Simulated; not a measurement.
# Stack of 1T-MgBr2 under 1T-SnSSe, shifted by a third of the diagonal in a perpendicular field, part 2 of 2

What dipole does a perpendicular field induce in the stack of 1T-MgBr2 under 1T-SnSSe, shifted by a third of the diagonal, and does the gap follow? A positive field points along +c.

Plane-wave DFT, PBE-D3(BJ), built-in PAW.

So far. Step 2 (Relaxing the slab): The lattice constant a goes from 3.833 to 3.774 Å.

### 3. Atoms held, field 0, start network

A sawtooth potential applies the field, turning back in the middle of the vacuum. With the dipole correction the typed value is the field outside the slab. The induced dipole is small, so the SCF threshold is tight.

The cell differs from the one that the last finished run ended in (c 46.374 → 27.356 Å).

input.yaml

```yaml
crystal:
  lattice:
    - [3.7739135897, 0.0, 0.0]
    - [-1.8869567948, 3.2683050403, 0.0]
    - [0.0, 0.0, 27.3558597219]
  atoms:
    - { symbol: Br, position: [0.6666666667, 0.3333333333, 0.3289971542] }
    - { symbol: Mg, position: [0.0, 0.0, 0.3850503423] }
    - { symbol: Br, position: [0.3333333333, 0.6666666667, 0.4409164441] }
    - { symbol: Se, position: [0.0, 0.0, 0.5591268809] }
    - { symbol: Sn, position: [0.3333333333, 0.6666666667, 0.6179111493] }
    - { symbol: S, position: [0.6666666667, 0.3333333333, 0.6710028458] }
kpoints:
  mp_grid: { grid: [12, 12, 1] }
  band_path:
    path: [[0, 0, 0], [0.5, 0, 0], [0.33333333, 0.33333333, 0], [0, 0, 0]]
    npoints: 16
hamiltonian:
  xc: pbe
  dispersion: d3bj
scf:
  occupations: { method: fermi_dirac, width: 0.02585 }
  convergence: { dr2_threshold: 1.0e-10 }
efield:
  axis: 3
  dipole_correction: true
  ramp_position: 0.97
  ramp_width: 0.06
  amplitude: 0
output:
  dos: { projected: true, e_range: [-6, 5] }
  write_potential: true
  write_density: true
  volumetric_format: npy
  elf: true
```

Run with:

```console
> dft run input.yaml --threads 2 --pin off --max-ram 3072MiB --backend cpu --events-out ev --progress --plain --runs-dir out
```

Numbers of over 12 decimals in the logs are rounded to 6 here.

The program printed:

```text
[...]
Crystal: 6 atoms, lattice volume = 337.415 Å³
Basis set: ecut = 420 eV, 6619 PW (Γ)
Bands: 36, of which v1, the nominal top of the filled ones, is band 30 counted from 1 (29 counted from 0)
Symmetry: 6 space group operations
[...]
k-points: 19 of 144 (time reversal used)
[...]
SCF iter   1: F=—  HF=-19892.554343 eV  |F-HF|=—  |Δ(HF+E_count)|=         —  Δρ=9.69e-4  dr2=2.36e-2  ethr=1.77e-3  p=-0.071 e·Å  D=-3.79e-2 V/Å  ΔV_dip=1.04 eV  dr2_dipole=1.12e-2  V_vac-E_F(+/−)=5.93/4.90 eV  ⟨swp⟩=12.8  Hψ=3933  notcnv=0  defer=3
efield: sawtooth ramp at fractional position 0.9700 (set: `efield.ramp_position`, or a place that a band, a saddle search or an elastic batch's reference lends), width 0.0600; the density the first Hamiltonian is built on has a dipole p = -0.071 e·Å; the dipole correction subtracts the counter field D = -3.79e-2 V/Å, which shifts the + side's vacuum level by +1.04 eV against the − side's; the planar-averaged density in the ramp window peaks in size at 4.8e-6 e/Å³
[...]
SCF iter   2: F=—  HF=-19892.554739 eV  |F-HF|=—  |Δ(HF+E_count)|=   3.96e-4  Δρ=1.21e-3  dr2=2.96e-2  ethr=3.93e-5  p=-0.024 e·Å  D=-1.30e-2 V/Å  ΔV_dip=0.35 eV  dr2_dipole=4.08e-3  V_vac-E_F(+/−)=5.77/5.42 eV  ⟨swp⟩=3.7  Hψ=1326  notcnv=0  defer=32
[...]
SCF iter  11: F=-19892.551314 eV  HF=-19892.551314 eV  |F-HF|=1.46e-11  |Δ(HF+E_count)|=  1.82e-11  Δρ=4.65e-8  dr2=1.61e-11  ethr=1.00e-12  p=-0.030 e·Å  D=-1.60e-2 V/Å  ΔV_dip=0.44 eV  dr2_dipole=1.18e-13  V_vac-E_F(+/−)=5.92/5.48 eV  ⟨swp⟩=11.8  Hψ=2002  notcnv=0
SCF 1 converged in 11 iterations: F = -19892.551314 eV  dr2 = 1.61e-11
[...]
NSCF: frozen V_eff on 49 k-points
efield: sawtooth ramp at fractional position 0.9700 (kept from the solve that this one continues, or follows in the run), width 0.0600; the density the first Hamiltonian is built on has a dipole p = -0.030 e·Å; the dipole correction subtracts the counter field D = -1.60e-2 V/Å, which shifts the + side's vacuum level by +0.44 eV against the − side's; the planar-averaged density in the ramp window peaks in size at 4.2e-6 e/Å³
[...]
SCF converged after 11 iterations
Free energy (F): -19892.551314 eV
[...]
Internal energy: -19892.551314 eV  (E = F + TS)
E sigma→0 (E₀):  -19892.551314 eV
Fermi energy:    -0.403057 eV
Dipole field:    D = -0.016007 V/Å  (p = -0.029847 e·Å, saw-weighted, corrected)
Work function:   Φ+ = 5.9222 eV   Φ− = 5.4843 eV
Levels:          The Fermi level and band energies are counted from a zero that moves with the ramp; work functions are not
[...]
--- Band table (eV; the first three rows and the last of 19) ---
  k-point 0: bands = [... 26 lower, -1.7974, -1.7974, -0.9135, -0.9135, 0.8583, 2.3814, 2.9577, 3.9172, ... 2 higher]
  k-point 1: bands = [... 26 lower, -1.9515, -1.7762, -1.3204, -0.9176, 1.1803, 2.8016, 3.1844, 3.8445, ... 2 higher]
  k-point 2: bands = [... 26 lower, -2.2745, -2.1029, -1.6697, -0.9688, 1.4287, 3.1714, 3.7131, 4.3140, ... 2 higher]
  k-point 18: bands = [... 26 lower, -2.9773, -2.9603, -1.8291, -1.6989, 1.1786, 4.0996, 4.4626, 4.8219, ... 2 higher]
```

Run time: 35 s. Hardware: 2 threads of Intel Xeon at 2.70GHz, shared host; peak memory 0.78 GiB; 67 s of CPU time.

Reading the cycles: dr2 is the Hartree energy of the density residual (eV), the measure of convergence; HF is the Harris–Foulkes estimate of the energy, which meets the free energy F at convergence.

This step gave:

| Property | Result |
| --- | --- |
| gap on the k-mesh | 0.9963 eV |
| dipole along the normal | -0.02985 e·Å |
| gap along the path | 0.9961 eV |
| smallest direct gap along the path | 1.389 eV |
| step between the vacuum levels | 0.4379 eV |
| ionisation energy, upper face | 6.432 eV |
| electron affinity, upper face | 5.436 eV |
| ionisation energy, lower face | 5.994 eV |
| gap, the smaller of path and mesh | 0.9961 eV |

Running mean over a fixed 2.7 Å (it still follows the layers) of the planar mean; the ramp of the sawtooth is left out. The electron's electrostatic potential energy less the Fermi level by z:

z (Å), electron's electrostatic potential energy less the Fermi level (eV) and a bar from the least value:
```
        4       5.48 #############################
        5       5.48 #############################
        6       5.46 #############################
        7       4.80 ###########################
        8       0.18 ###############
        9      -3.41 ######
       10      -5.74 
       11      -5.69 
       12      -3.74 #####
       13      -0.43 ##############
       14       2.00 ####################
       15      -0.55 #############
       16      -2.70 ########
       17      -3.76 #####
       18      -2.63 ########
       19       0.37 ################
       20       4.34 ##########################
       21       5.84 ##############################
       22       5.92 ##############################
       23       5.92 ##############################
       24       5.92 ##############################
```

The density of states has structure finer than the step of the table below, so its rows give means over 0.25 eV, whole bins alone (the curve runs from -6 to 2.46 eV). Peaks (eV: height): -4.680: 14.7, -3.380: 7.80, -2.750: 12.6, -2.690: 10.3, -2.310: 10.6, -1.200: 13.9, -0.950: 11.1.

The density of states by energy, zero at the Fermi level of the run, which the smearing sets inside the gap; means over each step:

energy (eV), density of states (states/eV a cell) and a bar:
```
    -5.50        0.0 
    -5.25        0.8 ###
    -5.00        2.9 ##########
    -4.75        6.7 #######################
    -4.50        4.5 ###############
    -4.25        3.1 ###########
    -4.00        2.7 #########
    -3.75        3.0 ##########
    -3.50        4.6 ################
    -3.25        6.1 #####################
    -3.00        5.8 ####################
    -2.75        8.3 #############################
    -2.50        8.7 ##############################
    -2.25        8.2 ############################
    -2.00        3.5 ############
    -1.75        1.8 ######
    -1.50        3.7 #############
    -1.25        5.1 ##################
    -1.00        5.2 ##################
    -0.75        2.1 #######
    -0.50        0.9 ###
    -0.25        0.0 
     0.00        0.0 
     0.25        0.0 
     0.50        0.2 #
     0.75        0.8 ###
     1.00        0.9 ###
     1.25        1.2 ####
     1.50        2.9 ##########
     1.75        2.1 #######
     2.00        0.0 
     2.25        0.0
```

Projected DOS per atom over height of the atomic layer and energy from the Fermi level. Layers: Br Mg Br Se Sn S from below.

Values in states/eV, 22 rows by 6 columns, each cell a mean:
```
0.00 0.00 0.00 0.00 0.00 0.00
0.00 0.00 0.00 0.29 0.39 0.32
0.00 0.00 0.00 0.73 0.86 0.73
0.00 0.00 0.00 0.30 0.37 0.30
0.00 0.00 0.00 0.20 0.25 0.20
0.00 0.00 0.00 0.01 0.01 0.01
0.00 0.00 0.00 0.00 0.00 0.00
0.00 0.00 0.00 0.34 0.02 0.07
0.01 0.00 0.04 2.01 0.08 1.12
0.05 0.00 0.17 2.59 0.09 2.11
0.09 0.00 0.12 1.20 0.12 1.29
1.12 0.00 0.98 0.30 0.19 0.72
3.73 0.01 3.45 0.48 0.32 0.91
2.44 0.02 2.32 0.98 0.60 1.35
1.73 0.02 1.73 0.66 0.56 0.97
1.44 0.02 1.40 0.59 0.48 0.74
0.62 0.02 0.70 0.47 0.40 0.56
0.98 0.01 1.02 0.44 0.41 0.47
1.71 0.42 1.80 0.64 0.61 0.59
0.92 0.49 1.07 0.09 0.09 0.08
0.03 0.02 0.04 0.00 0.00 0.00
0.00 0.00 0.01 0.16 0.14 0.15
```
Columns: height of the atomic layer (Å) from 9 to 18.4 (not evenly spaced); rows upwards: energy from the Fermi level (eV) from -5.96 to 2.41.

The electronic bands at the labelled points (eV, zero at the Fermi level of the run, which the smearing sets inside the gap):

| point | band 27 | band 28 | band 29 | band 30 | band 31 | band 32 | band 33 | band 34 |
| --- | --- | --- | --- | --- | --- | --- | --- | --- |
| Γ | -1.39 | -1.39 | -0.51 | -0.51 | 1.26 | 2.78 | 3.36 | 4.32 |
| halfway | -2.19 | -2.01 | -1.22 | -0.67 | 1.49 | 3.82 | 4.41 | 5.05 |
| M | -2.54 | -2.26 | -1.19 | -0.90 | 0.49 | 3.59 | 3.84 | 4.83 |
| halfway | -2.62 | -2.47 | -1.41 | -1.16 | 1.25 | 4.23 | 4.77 | 5.01 |
| K | -2.57 | -2.56 | -1.43 | -1.30 | 1.58 | 4.50 | 4.87 | 5.22 |
| halfway | -2.23 | -2.01 | -1.41 | -0.95 | 1.80 | 4.45 | 4.71 | 4.89 |
| Γ | -1.39 | -1.39 | -0.51 | -0.51 | 1.26 | 2.78 | 3.36 | 4.32 |

ELF in the ca plane at fractional y = 0.000, with atoms of Mg and Se within 0.2 Å of it. It is the smooth field of the valence electrons, not physical close to the nuclei.

Ten even steps from '0' (0.00) to '9' (0.86), each cell a mean:
```
00000244410000017996368731000000000000000000
11232022113321005999888631111110000000000000
45676300147764101688887422345543100000000000
68888621378887300134554322478876420000000000
78998621479998510001122223589987521000000000
78998621478997400012233223578887421000000000
57887511268875200467775322356664210000000000
23454101025542003899888531123321000000000000
00110144301110016998678731000000000000000000
00000332410000028995148741000000000000000000
```
Columns run along c (16.0 Å, from fractional 0.30 to 0.88 of the cell), rows up along a (3.8 Å). Atoms in or near the plane, at fractional coordinates: Mg at (0.39, 0.00), Se at (0.56, 0.00).

Valence density in the ca plane at fractional y = 0.000, with atoms of Mg and Se within 0.2 Å of it. It is the smooth field of the valence electrons, not physical close to the nuclei.

Ten steps, logarithmic in the rise over the least value, from '0' (0 e/Å³) to '9' (34 e/Å³), each cell a mean:
```
00000278510000000137863100000000000000000000
00000023100000000123432100000000000000000000
00000000000000000011111100000000000000000000
00111000011110000000001111111100000000000000
01111000011110000000000111111110000000000000
01111000011110000000000111111100000000000000
00111000001100000001111111111000000000000000
00000011000000000012221100000000000000000000
00000156400000000135652100000000000000000000
00000389610000000148973100000000000000000000
```
Columns run along c (16.0 Å, from fractional 0.30 to 0.88 of the cell), rows up along a (3.8 Å). Atoms in or near the plane, at fractional coordinates: Mg at (0.39, 0.00), Se at (0.56, 0.00).

Electrostatic potential energy in the ca plane at fractional y = 0.000, with atoms of Mg and Se within 0.2 Å of it. With pseudopotentials it is smooth inside the atoms' cores, unlike the true potential.

Values in eV, 6 rows by 16 columns, each cell a mean:
```
  5   5   5   5   5   5   5   2 -15 -17   1   4   1 -15 -13   2
  5   5   5   5   5   5   4   2  -3  -4   1   4   4  -6  -4  -1
  5   5   5   5   5   5   3  -1   1   1  -1   3   5   3  -1  -7
  5   5   5   5   5   5   4   0   1   1   0   3   4   2  -1  -6
  5   5   5   5   5   5   4   2  -7  -8   1   4   3 -11  -7   0
  5   5   5   5   5   5   5   1 -17 -19   0   4  -1 -12 -13   2
```
Columns run along c (16.0 Å, from fractional 0.06 to 0.65 of the cell; values clipped at the 3rd and 97th percentile), rows up along a (3.8 Å). Atoms in or near the plane, at fractional coordinates: Mg at (0.39, 0.00), Se at (0.56, 0.00).

The gap is 1.00 eV, with the valence edge 6.43 eV and the conduction edge 5.44 eV under the upper vacuum level.

### 4. Atoms held, field 0.1 V/Å

input.yaml: that of step 3 with these lines changed.

```diff
@@ -26,7 +26,6 @@
   dipole_correction: true
-  ramp_position: 0.97
-  ramp_width: 0.06
-  amplitude: 0
+  ramp_position: 0.9543
+  ramp_width: 0.0859
+  amplitude: 0.1
 output:
-  dos: { projected: true, e_range: [-6, 5] }
   write_potential: true
@@ -34,2 +33 @@
   volumetric_format: npy
-  elf: true
```

The program printed:

```text
[...]
Crystal: 6 atoms, lattice volume = 337.415 Å³
Basis set: ecut = 420 eV, 6619 PW (Γ)
Bands: 36, of which v1, the nominal top of the filled ones, is band 30 counted from 1 (29 counted from 0)
Symmetry: 6 space group operations
[...]
k-points: 19 of 144 (time reversal used)
[...]
k-point 0: bands = [... 26 lower, -1.7020, -1.7020, -0.8328, -0.8328, 0.9429, 2.4558, 2.8841, 3.9044, ... 2 higher]
  k-point 1: bands = [... 26 lower, -1.8576, -1.7014, -1.2409, -0.8356, 1.2668, 2.8681, 3.1224, 3.9192, ... 2 higher]
  k-point 2: bands = [... 26 lower, -2.2084, -2.0186, -1.5978, -0.8852, 1.5168, 3.2439, 3.6466, 4.3783, ... 2 higher]
  k-point 18: bands = [... 26 lower, -3.0428, -3.0222, -1.7365, -1.6178, 1.2653, 4.0560, 4.5320, 4.8861, ... 2 higher]
[key lines of the parts left out:]
SCF converged after 13 iterations
Free energy (F): -19892.551543 eV
Fermi energy:    -0.318615 eV
Dipole field:    D = 0.018460 V/Å  (p = 0.034421 e·Å, saw-weighted, corrected)
```

Wall time 40 s (2 threads); peak memory 0.71 GiB; 78 s of CPU time.

The dipole is 0.0344 e·Å, 0.0643 e·Å from its value without field, and the gap 1.002 eV.

### 5. Atoms held, field -0.1 V/Å

input.yaml: that of step 4 with these lines changed.

```diff
@@ -28,3 +28,3 @@
   ramp_width: 0.0859
-  amplitude: 0.1
+  amplitude: -0.1
 output:
```

The program printed:

```text
[...]
Crystal: 6 atoms, lattice volume = 337.415 Å³
Basis set: ecut = 420 eV, 6619 PW (Γ)
Bands: 36, of which v1, the nominal top of the filled ones, is band 30 counted from 1 (29 counted from 0)
Symmetry: 6 space group operations
[...]
k-points: 19 of 144 (time reversal used)
[...]
k-point 0: bands = [... 26 lower, -1.8909, -1.8850, -0.9923, -0.9923, 0.7750, 2.3040, 3.0326, 3.8307, ... 2 higher]
  k-point 1: bands = [... 26 lower, -2.0428, -1.8453, -1.3974, -0.9976, 1.0953, 2.7259, 3.2490, 3.7690, ... 2 higher]
  k-point 2: bands = [... 26 lower, -2.2140, -2.1847, -1.7359, -1.0504, 1.3424, 3.0928, 3.7732, 4.2434, ... 2 higher]
  k-point 18: bands = [... 26 lower, -2.9293, -2.8756, -1.9194, -1.7779, 1.0938, 4.1342, 4.3926, 4.7691, ... 2 higher]
[key lines of the parts left out:]
SCF converged after 12 iterations
Free energy (F): -19892.557514 eV
Fermi energy:    -0.485568 eV
Dipole field:    D = -0.050491 V/Å  (p = -0.094149 e·Å, saw-weighted, corrected)
```

It took 38 s on 2 threads; peak memory 0.7 GiB.

The dipole is -0.0941 e·Å, -0.0643 e·Å from its value without field, and the gap 0.990 eV.

### 6. Response, atoms held

This step: plane-wave DFT, PBE-D3(BJ), built-in PAW; response to a field along the normal, atoms held.

The dipoles give the slope, and the difference of two potentials shows where the field is screened.

This step gave:

```
equivalent conductor thickness p/(ε₀AE) : 9.431 Å
distance between the outer atoms        : 9.356 Å
```

Table of dipole of the cell by applied field:

| applied field (V/Å) | dipole of the cell (e·Å) |
| --- | --- |
| -0.1000 | -0.0941 |
| 0.0000 | -0.0298 |
| 0.1000 | 0.0344 |

Local field over the applied field, running mean. From the potentials at -0.1 and 0.1 V/Å; running mean over 2.8 Å. Table of local field over applied field by z:

| z (Å) | local field over applied field |
| --- | --- |
| 4.5 | 0.999 |
| 5.0 | 0.997 |
| 5.5 | 0.991 |
| 6.0 | 0.971 |
| 6.5 | 0.919 |
| 7.0 | 0.815 |
| 7.5 | 0.671 |
| 8.0 | 0.515 |
| 8.5 | 0.372 |
| 9.0 | 0.278 |
| 9.5 | 0.235 |
| 10.0 | 0.221 |
| 10.5 | 0.214 |
| 11.0 | 0.219 |
| 11.5 | 0.230 |
| 12.0 | 0.254 |
| 12.5 | 0.304 |
| 13.0 | 0.364 |
| 13.5 | 0.392 |
| 14.0 | 0.379 |
| 14.5 | 0.320 |
| 15.0 | 0.223 |
| 15.5 | 0.134 |
| 16.0 | 0.0796 |
| 16.5 | 0.0541 |
| 17.0 | 0.0551 |
| 17.5 | 0.0861 |
| 18.0 | 0.150 |
| 18.5 | 0.255 |
| 19.0 | 0.399 |
| 19.5 | 0.563 |
| 20.0 | 0.721 |
| 20.5 | 0.854 |
| 21.0 | 0.938 |
| 21.5 | 0.978 |
| 22.0 | 0.992 |
| 22.5 | 0.998 |
| 23.0 | 0.999 |

The induced electron density oscillates, so the rows of the table below give means over windows of 3.13 Å about each position, cut where the curve ends. Its maxima inside the range that stand out by 2 % of the span (Å: e/Å³ per V/Å): 8.0: 0.00366, 11.1: 0.00234, 14.4: 0.00293, 17.4: 8.8e-4. Its minima: 10.0: -0.00236, 13.0: -0.00295, 16.4: -0.00108, 19.2: -0.00350.

Electrons, planar mean, per unit field. Induced electron density against z; means over each step:

| z (Å) | induced electron density (e/Å³ per V/Å) |
| --- | --- |
| 5.70 | 2.3e-4 |
| 8.83 | 8.7e-4 |
| 11.96 | -4.2e-4 |
| 15.09 | 9.1e-4 |
| 18.22 | -0.00117 |
| 21.35 | -4.2e-4 |

The smaller of the gaps on the path and on the k-mesh, counted as 0 under 0.03 eV. The gap by applied field:

| applied field (V/Å) | gap (eV) |
| --- | --- |
| -0.1000 | 0.990 |
| 0.0000 | 0.996 |
| 0.1000 | 1.00 |

By hand: between -0.1 and 0.1 V/Å the dipole changes by 0.1286 e·Å, a slope of 0.6429 e·Å²/V. A perfect conductor of thickness t has p = ε₀AEt, so t = 180.95 × 0.6429 / 12.334 = 9.43 Å (e/ε₀ = 180.95 V·Å, A in Å²).

The induced dipole is that of a conductor 9.43 Å thick.

### 7. What came out

- gap without field: 0.996 eV
- ionisation energy, upper face: 6.43 eV
- electron affinity, upper face: 5.44 eV
- step between the vacuum levels: 0.438 eV
- equivalent conductor thickness, atoms held: 9.43 Å

**Reading.** The induced dipole equals that of a perfect conductor 9.43 Å thick, while the outer atoms lie 9.36 Å apart; an out-of-plane ε follows only once a thickness t is chosen, by 1 − 1/ε = 9.43 Å / t. The two faces differ: the vacuum level above lies 0.44 eV higher than the one below. The gap stays within 0.01 eV of 1.00 eV over the fields run, up to 0.1 V/Å in size. Semilocal functionals give gaps that are too small, and excitons are not included. Spin-orbit coupling is left out, which matters for the bands of elements this heavy.

[Logs are printed without paths, hosts, clocks, repeated set-up lines and the standing remarks that a program may print on its own settings, such as how far it seeks lower states.]

[Hosts, paths, dates, database ids (printed as entryN), source tags and the programs' standing remarks are cut or masked in the printed files.]

[Maps of the electrostatic potential energy from the program leave out the sawtooth potential of an applied field or a dipole correction, so their vacuum need not be flat; planar profiles and work functions include it.]
